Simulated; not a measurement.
Records of electronic-structure calculations.

```xyz
10
Lattice="3.840 0.000 0.000 0.000 5.431 0.000 0.000 0.000 22.531" Properties=species:S:1:pos:R:3 subject="Simulated STM of Ir(110)-(2x1)-O added row" method="plane-wave DFT, r2SCAN, built-in PAW; Tersoff-Hamann images (and 1 further level or step)" program="unnamed code" settings_of_one_run="cutoff 500 eV, 16×12×1 k-mesh, Fermi-Dirac occupations, smearing width 0.05 eV, surface Ir(110)-(2x1)-O added row, biases (-0.2, -0.7, -1.5, 0.2, 0.7, 1.5) V, heights (3, 5) Å, PAW set soft 2" cost="4 runs, 5.5 min in all on 4 threads of AMD EPYC 9R14 (Zen 4), shared host (the runs of this entry)" notes="This run has no spin polarisation although its electron count is odd. The program’s warnings: xc potential rough in thin density. The in-plane cell was held at the value typed in, not relaxed. Spin-orbit coupling is left out, which matters for the bands of elements this heavy." work_function="5.43 eV" filled_states_sample_bias_minus_0p2_v_setpoint_the_mean_density_at_3_a="corrugation 1.3 Å, highest over Ir" filled_states_sample_bias_minus_0p2_v_setpoint_the_mean_density_at_5_a="corrugation 0.78 Å, highest over Ir" filled_states_sample_bias_minus_0p7_v_setpoint_the_mean_density_at_3_a="corrugation 0.95 Å, highest over Ir" filled_states_sample_bias_minus_0p7_v_setpoint_the_mean_density_at_5_a="corrugation 0.51 Å, highest over Ir" filled_states_sample_bias_minus_1p5_v_setpoint_the_mean_density_at_3_a="corrugation 0.97 Å, highest over Ir" filled_states_sample_bias_minus_1p5_v_setpoint_the_mean_density_at_5_a="corrugation 0.49 Å, highest over Ir" empty_states_sample_bias_plus_0p2_v_setpoint_the_mean_density_at_3_a="corrugation 1.1 Å, highest over Ir" empty_states_sample_bias_plus_0p2_v_setpoint_the_mean_density_at_5_a="corrugation 0.62 Å, highest over Ir" empty_states_sample_bias_plus_0p7_v_setpoint_the_mean_density_at_3_a="corrugation 1.2 Å, highest over Ir" empty_states_sample_bias_plus_0p7_v_setpoint_the_mean_density_at_5_a="corrugation 0.58 Å, highest over Ir" empty_states_sample_bias_plus_1p5_v_setpoint_the_mean_density_at_3_a="corrugation 1.0 Å, highest over Ir" empty_states_sample_bias_plus_1p5_v_setpoint_the_mean_density_at_5_a="corrugation 0.42 Å, highest over Ir"
Ir    0.000    0.000    8.500
Ir    0.000    2.715    8.500
Ir    1.920    1.358    9.858
Ir    1.920    4.073    9.858
Ir    0.000    0.000   11.119
Ir    0.000    2.715   11.169
Ir    1.920    1.364   12.469
Ir    1.920    4.066   12.469
Ir    0.000    0.000   13.791
O     1.920    0.000   14.463
```

[Logs are printed without paths, hosts, clocks, repeated set-up lines and the standing remarks that a program may print on its own settings, such as how far it seeks lower states.]

[Hosts, paths, dates, database ids (printed as entryN), source tags and the programs' standing remarks are cut or masked in the printed files.]
